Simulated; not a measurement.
**From HSE06 to G0W0: C3N (honeycomb, ordered)**

Aim: the quasiparticle gap of C3N (honeycomb, ordered), starting from HSE06.

Main program and level: unnamed code; HSE06, then G0W0 on it, plane waves, PAW.

**1. Set-up**

The cell holds 8 atoms: 2 N and 6 C. Its edges and angles: a = 4.859 Å, b = 4.859 Å, c = 23.200 Å, α = 90.0°, β = 90.0°, γ = 120.0°. Vacuum lies along c.

The structure was relaxed with PBE. The runs that relaxed it are not among those shown. The Coulomb interaction is cut off across the vacuum.

The logs state that the PAW files were generated under PBE.

**2. The starting point: HSE06**

HSE06 mixes in a quarter of exact exchange at short range.

This step: DFT, HSE06, plane waves, PAW; PAW set soft_1.

The input, input.yaml:

```yaml
crystal:
  lattice:
    - [4.8594418736, 0.0, 0.0]
    - [-2.4297209368, 4.2084001108, 0.0]
    - [0.0, 0.0, 23.2]
  atoms:
    - { symbol: "N", position: [0.3333333333, 0.6666666667, 0.5] }
    - { symbol: "N", position: [0.6666666667, 0.3333333333, 0.5] }
    - { symbol: C, position: [0.1666506101, 0.3333012201, 0.5] }
    - { symbol: C, position: [0.3333012201, 0.1666506101, 0.5] }
    - { symbol: C, position: [0.1666506101, 0.8333493899, 0.5] }
    - { symbol: C, position: [0.8333493899, 0.1666506101, 0.5] }
    - { symbol: C, position: [0.6666987799, 0.8333493899, 0.5] }
    - { symbol: C, position: [0.8333493899, 0.6666987799, 0.5] }
  periodic: [true, true, false]
kpoints:
  mp_grid: { grid: [3, 3, 1] }
  band_path:
    path:
      - [0.0, 0.0, 0.0]
      - [0.5, 0.0, 0.0]
      - [0.3333333333, 0.3333333333, 0.0]
      - [0.25, 0.0, 0.0]
    npoints: 1
hamiltonian:
  xc: hse06
  pseudopotentials: { kind: paw, paw: { folder: soft_1 } }
scf:
  occupations: { method: fixed }
  n_extra_bands: 6
  convergence: { dr2_threshold: 1.0e-10 }
output:
  eigenvalues: true
  write_density: true
  write_potential: true
  elf: true
  volumetric_format: npy
```

Launch:

```bash
$ dft run input.yaml --threads 4 --pin off --max-ram 17510MiB --backend cpu --events-out ev --progress --plain --runs-dir out
```

Numbers of over 12 decimals in the logs are rounded to 6 here.

Log:

```text
scf.n_extra_bands = 6 over 17 filled bands (N_el = 34.0): the run solves 23 bands
Engine: dft, aarch64-unknown-linux-gnu
Pseudopotentials: kind: paw
Pseudopotential: N, paw, valence charge 5, recommended cutoff 420 eV (normal), soft_1/N.paw
Pseudopotential: C, paw, valence charge 4, recommended cutoff 420 eV (normal), soft_1/C.paw
Functional definition: HSE06
  parameter a = 0.25
  parameter omega = 0.11/bohr
  exchange = pbe_x - a*pbe_x_sr(omega) + a*exact_x_sr(omega)
  correlation = pbe_c
davidson cushion auto → on  (no smearing: the cushion is to keep the highest requested band from converging to the state above it; pin scf.eigensolver.cushion to override)
Crystal: 8 atoms, lattice volume = 474.451 Å³
Basis set: ecut = 420 eV, 9251 PW (Γ)
Bands: 23, of which v1, the nominal top of the filled ones, is band 17 counted from 1 (16 counted from 0)
Symmetry: 24 space group operations
Space group: P6/mmm (ITA 191), of the structure as read, at distance tolerance 7.8e-5 Å
k-points: 3 of 9
Non-local potential: N, projectors of the file, l = 0: 2, l = 1: 2, l = 2: 1
Non-local potential: C, projectors of the file, l = 0: 2, l = 1: 2, l = 2: 1
PAW form: soft (Blöchl's): semilocal exchange-correlation on the pseudo side does not see the compensation charge
PAW frozen core: N, regenerated for the run's functional, and the local potential with it (the file was generated under x = pbe(κ = 0.804, μ = 0.219515), c = pbe(β = 0.066725))
PAW frozen core: C, regenerated for the run's functional, and the local potential with it (the file was generated under x = pbe(κ = 0.804, μ = 0.219515), c = pbe(β = 0.066725))
PAW one-centre angular grid: N, 110 points (default); XC on 64 Gauss nodes
PAW one-centre angular grid: C, 110 points (default); XC on 64 Gauss nodes
Initial density: superposition of atomic densities (neutral atoms: chi_scale 0, normalization atom)
Initial wavefunctions: pseudopotential atomic-orbital guess
Functional: x = pbe(κ = 0.804, μ = 0.219515), c = pbe(β = 0.066725), warm-up for x = pbe(κ = 0.804, μ = 0.219515) + 0.25 (exact − pbe) at short range (hse, ω = 0.207870 Å⁻¹), c = pbe(β = 0.066725); HSE06 as pw.x's `hse` composes it (authors' and Libxc's form: `xc: wpbeh`)
iter 1 solved again at ethr=2.58e-2 eV; its pass at ethr=1.00e-1 eV (dr2=8.78e0 eV) is discarded
SCF iter   1: F=—  HF=-2275.359658 eV  |F-HF|=—  |Δ(HF+E_count)|=         —  Δρ=4.80e-2  dr2=8.92e0  ethr=2.58e-2  ⟨swp⟩=3.3  Hψ=415  notcnv=0
preconditioner: auto → none  [insulator: Δε(μ)=0.982 eV  Ē_g=15.310 eV  n_scr=54 (ndim 8)  ℏωp=9.6 eV  f_vac=0.802]
iter 2 solved again at ethr=2.30e-3 eV; its pass at ethr=2.58e-2 eV (dr2=7.82e-1 eV) is discarded
SCF iter   2: F=—  HF=-2271.838009 eV  |F-HF|=—  |Δ(HF+E_count)|=    3.52e0  Δρ=1.71e-2  dr2=7.57e-1  ethr=2.30e-3  ⟨swp⟩=3.0  Hψ=358  notcnv=0  defer=9
SCF iter   3: F=—  HF=-2271.686947 eV  |F-HF|=—  |Δ(HF+E_count)|=   1.51e-1  Δρ=4.25e-3  dr2=4.92e-2  ethr=2.23e-3  ⟨swp⟩=4.7  Hψ=209  notcnv=0  defer=5
SCF iter   4: F=—  HF=-2271.688770 eV  |F-HF|=—  |Δ(HF+E_count)|=   1.82e-3  Δρ=2.30e-3  dr2=2.28e-2  ethr=1.45e-4  ⟨swp⟩=5.0  Hψ=228  notcnv=0  defer=4
SCF iter   5: F=—  HF=-2271.683317 eV  |F-HF|=—  |Δ(HF+E_count)|=   5.45e-3  Δρ=2.24e-4  dr2=1.98e-4  ethr=6.70e-5  ⟨swp⟩=4.0  Hψ=191  notcnv=0  defer=2
SCF iter   6: F=-2271.683362 eV  HF=-2271.683376 eV  |F-HF|=1.40e-5  |Δ(HF+E_count)|=   5.91e-5  Δρ=7.06e-5  dr2=2.21e-5  ethr=5.82e-7  ⟨swp⟩=6.7  Hψ=267  notcnv=0  defer=1
SCF 1 stopped early in 6 iterations: F = -2271.683362 eV  dr2 = 2.21e-5
  greatest PAW one-centre occupation: 0.778 electrons in one spin orbital (limit 2), on the N atom at site 1 (counted from 0), in its partial waves of l = 0
Initial density: handed on by an earlier stage of this run
Initial wavefunctions: those handed on with the density
Functional: x = pbe(κ = 0.804, μ = 0.219515) + 0.25 (exact − pbe) at short range (hse, ω = 0.207870 Å⁻¹), c = pbe(β = 0.066725); HSE06 as pw.x's `hse` composes it (authors' and Libxc's form: `xc: wpbeh`)
Exchange kernel: α = 0.2500, screened, ω = 0.2079 Å⁻¹, Wigner–Seitz truncation, v(0) = 1026.1718 eV·Å³, q-mesh 3×3×1, nearest image of the exchange supercell L = 14.58 Å, pair-density grid 24×24×108, without the augmentation charges, whose exchange is taken in its separable form by FFT convolution over the k-point mesh (sized by the pseudopotential files, 30×30×160 at the most)
Frozen-core exchange: fock
SCF iter   1: F=—  HF=-2271.341638 eV  |F-HF|=—  |Δ(HF+E_count)|=         —  Δρ=3.68e-3  dr2=3.88e-2  ethr=6.51e-7  ⟨swp⟩=16.0  Hψ=498  notcnv=0
preconditioner: auto → none  [insulator: Δε(μ)=1.341 eV  Ē_g=15.035 eV  n_scr=54 (ndim 8)  ℏωp=9.4 eV  f_vac=0.823]
SCF iter   2: F=—  HF=-2271.325550 eV  |F-HF|=—  |Δ(HF+E_count)|=   1.61e-2  Δρ=8.26e-4  dr2=2.32e-3  ethr=6.51e-7  ⟨swp⟩=6.0  Hψ=329  notcnv=0  defer=6
SCF iter   3: F=—  HF=-2271.336317 eV  |F-HF|=—  |Δ(HF+E_count)|=   1.08e-2  Δρ=3.99e-4  dr2=3.61e-4  ethr=6.51e-7  ⟨swp⟩=5.3  Hψ=284  notcnv=0  defer=4
SCF iter   4: F=—  HF=-2271.336171 eV  |F-HF|=—  |Δ(HF+E_count)|=   1.46e-4  Δρ=4.89e-5  dr2=1.69e-5  ethr=6.51e-7  ⟨swp⟩=3.3  Hψ=204  notcnv=0  defer=1
SCF iter   5: F=-2271.336347 eV  HF=-2271.336349 eV  |F-HF|=1.44e-6  |Δ(HF+E_count)|=   1.78e-4  Δρ=4.69e-5  dr2=3.43e-6  ethr=9.98e-9  ⟨swp⟩=6.0  Hψ=299  notcnv=0  defer=4
SCF 2 stopped early in 5 iterations: F = -2271.336347 eV  dr2 = 3.43e-6
  greatest PAW one-centre occupation: 0.781 electrons in one spin orbital (limit 2), on the N atom at site 1 (counted from 0), in its partial waves of l = 0
hybrid outer 1: dexx = +1.324e-2 eV, tail = 4.64e-5 eV
Exchange kernel: α = 0.2500, screened, ω = 0.2079 Å⁻¹, Wigner–Seitz truncation, v(0) = 1026.1718 eV·Å³, q-mesh 3×3×1, nearest image of the exchange supercell L = 14.58 Å, pair-density grid 24×24×108, without the augmentation charges, whose exchange is taken in its separable form by FFT convolution over the k-point mesh (sized by the pseudopotential files, 30×30×160 at the most)
Frozen-core exchange: fock
SCF iter   1: F=—  HF=-2271.336425 eV  |F-HF|=—  |Δ(HF+E_count)|=         —  Δρ=2.20e-5  dr2=7.26e-7  ethr=6.82e-7  ⟨swp⟩=3.7  Hψ=168  notcnv=0
preconditioner: auto → none  [insulator: Δε(μ)=1.357 eV  Ē_g=15.114 eV  n_scr=54 (ndim 8)  ℏωp=9.4 eV  f_vac=0.825]
SCF iter   2: F=—  HF=-2271.336425 eV  |F-HF|=—  |Δ(HF+E_count)|=   6.06e-7  Δρ=7.02e-6  dr2=1.19e-7  ethr=2.00e-9  ⟨swp⟩=5.7  Hψ=265  notcnv=0
SCF iter   3: F=—  HF=-2271.336425 eV  |F-HF|=—  |Δ(HF+E_count)|=   1.06e-8  Δρ=3.32e-6  dr2=1.55e-8  ethr=2.90e-10  ⟨swp⟩=4.0  Hψ=189  notcnv=0  defer=1
iter 4 solved again at ethr=2.77e-12 eV; its pass at ethr=3.60e-11 eV (dr2=9.43e-10 eV) is discarded
SCF iter   4: F=—  HF=-2271.336425 eV  |F-HF|=—  |Δ(HF+E_count)|=   4.71e-8  Δρ=6.78e-7  dr2=1.06e-9  ethr=2.77e-12  ⟨swp⟩=4.0  Hψ=407  notcnv=0  defer=4
SCF iter   5: F=-2271.336425 eV  HF=-2271.336425 eV  |F-HF|=1.91e-11  |Δ(HF+E_count)|=  3.12e-10  Δρ=9.25e-8  dr2=6.32e-11  ethr=2.76e-12  ⟨swp⟩=4.3  Hψ=204  notcnv=0  defer=4
SCF 3 converged in 5 iterations: F = -2271.336425 eV  dr2 = 6.32e-11
hybrid outer 2: dexx = +5.577e-7 eV, tail = 1.26e-8 eV, Δε = 1.51e-3 eV (about 2.93e-5 eV left of the loop's levels)
NSCF: frozen V_eff on 4 k-points
WARN: The output density's exchange-correlation potential varies sharply where the density is thin. Do not read a vacuum level from v_tot or v_xc, or from such a field of the output density. On a cell that repeats whose density bears no net charge and no dipole along the vacuum's axis use v_es (v_loc + v_h of the components); under efield.dipole_correction with no amplitude use v_es + v_field, which holds any externa [...]
hybrid SCF converged: 2 outer / 10 inner (+6 warm-up), last move |dexx| = 5.58e-7 eV, tail = 1.26e-8 eV
Stability not checked: this state was not tested for a lower state beside it, because the functional holds exact exchange (a hybrid, or Hartree-Fock), whose exchange loop this test does not read (fock_operator; see scf.lower_state_search)
Free energy (F): -2271.336426 eV
Frozen-core exchange: fock
Harris-Foulkes:  -2271.336426 eV  (|F-HF|=1.91e-11)
Internal energy: -2271.336426 eV  (E = F + TS)
E sigma→0 (E₀):  -2271.336426 eV
Fermi energy:    -3.854801 eV
--- Per-component energies (eV) ---
  E_band       = -543.823671
  E_kinetic    = 795.704831
  E_local      = -27838.163034  (includes V_loc(G=0)·N_el)
  E_nonlocal   = 203.660228
  E_hartree    = 13464.624465
  E_xc         = -322.184323
  E_vxc        = -396.151024  (∫ρ·V_xc dr)
  E_exx        = -81.129105  (= α·E_x^exact, valence–valence)
  E_paw        = -852.131945  (= ΣΔE_a)
  E_vpaw       = -75.867287  (= ΣTr[D̂ρ^β])
  E_aug_tail   = 0.001939  (compensation charges beyond the density's cutoff)
  E_ewald      = 12358.428120
  E_core_change = -0.147603  (= ΣΔE_core)
  E_smearing   = -0.000000  (= −TS)
  E_closure    = -0.000000  (closes the sum)
  Σ components = -2271.336426   (vs F -2271.336426, Δ=0.00e0)
--- Band table (eV) ---
  k-point 0: bands = [... 13 lower, -10.0030, -7.7005, -7.7005, -5.3203, -2.4982, -2.4982, -1.0223, -0.1672, ... 2 higher]
  k-point 1: bands = [... 13 lower, -11.1489, -9.3369, -8.0331, -3.8548, -1.5409, -0.0118, 0.3338, 0.7875, ... 2 higher]
  k-point 2: bands = [... 13 lower, -12.2039, -11.1999, -5.7766, -5.7766, 1.3440, 1.3440, 1.8675, 1.8753, ... 2 higher]
  the weakly bound empty levels are not read free of the cell's end (exact_exchange)
```

Wall time 51 s (4 threads of Arm Neoverse V1, shared host); peak memory 0.94 GiB.

The column dr2 measures how far the density is from self-consistency, as an energy; F and HF (Harris–Foulkes) agree once it is small.

This step gave:

```yaml
gap: 1.068 eV
valence_top_at: M
conduction_bottom_at: Γ
least_direct_gap: 2.314 eV
cell_height: 23.2 Å
thickness_between_outer_atoms: 0 Å
ionisation_potential_top_face: 3.566 eV
electron_affinity_top_face: 2.498 eV
exact_exchange_fraction: 0.25
```

Over mesh and listed points the gap is 1.068 eV, from k = (0.500, 0.000, 0.000) to k = Γ. The least direct gap found is 2.314 eV, at k = (0.250, 0.000, 0.000). On the 3×3×1 mesh alone the same run gives 1.357 eV, so that mesh misses an edge of HSE06: 1.357 − 1.068 = +0.289 eV. The program's warnings for this run: xc potential rough in thin density.

Electrostatic potential energy in the ca plane at fractional y = 0.333, with atoms of N and C within 0.2 Å of it. With pseudopotentials it is smooth inside the atoms' cores, unlike the true potential.

Ten even steps from '0' (-26 eV) to '9' (0 eV), each cell a mean:
```
99999999999999999999853579999999999999999999
99999999999999999999853579999999999999999999
99999999999999999999720279999999999999999999
99999999999999999999500059999999999999999999
99999999999999999999500049999999999999999999
99999999999999999999720179999999999999999999
99999999999999999999853579999999999999999999
99999999999999999999852479999999999999999999
99999999999999999999742479999999999999999999
99999999999999999999610059999999999999999999
99999999999999999998400038999999999999999999
99999999999999999999500059999999999999999999
99999999999999999999742479999999999999999999
```
Columns run along c (16.0 Å, from fractional 0.16 to 0.84 of the cell; values clipped at the 3rd and 97th percentile), rows up along a (4.9 Å). Atoms in or near the plane, at fractional coordinates: N at (0.50, 0.67), C at (0.50, 0.17).

Valence density in the ca plane at fractional y = 0.333, with atoms of N and C within 0.2 Å of it. It is the smooth field of the valence electrons, not physical close to the nuclei.

Ten steps, logarithmic in the rise over the least value, from '0' (0.0 e/Å³) to '9' (3.3 e/Å³), each cell a mean:
```
00000000000000000012467652100000000000000000
00000000000000000012467652100000000000000000
00000000000000000013588863100000000000000000
00000000000000000014799974100000000000000000
00000000000000000014799974100000000000000000
00000000000000000013689863100000000000000000
00000000000000000012567652100000000000000000
00000000000000000012467652100000000000000000
00000000000000000013577753100000000000000000
00000000000000000013678863100000000000000000
00000000000000000013688864100000000000000000
00000000000000000013688863100000000000000000
00000000000000000013578753100000000000000000
```
Columns run along c (16.0 Å, from fractional 0.16 to 0.84 of the cell), rows up along a (4.9 Å). Atoms in or near the plane, at fractional coordinates: N at (0.50, 0.67), C at (0.50, 0.17).

(Part 1 of 2 ends here.)

[Paths, hosts, dates, memory and timing lines, banners, echoed tables and standing remarks are left out of the program output.]

[Logs are printed without paths, hosts, clocks, repeated set-up lines and the standing remarks that a program may print on its own settings, such as how far it seeks lower states.]

[Runs of the session that timed out or met a known fault of the program may be left out.]

[Cells called generated may have been cut or substituted from an entry of the Crystallography Open Database or the Materials Project.]

[Hosts, paths, dates, database ids (printed as entryN), source tags and the programs' standing remarks are cut or masked in the printed files.]
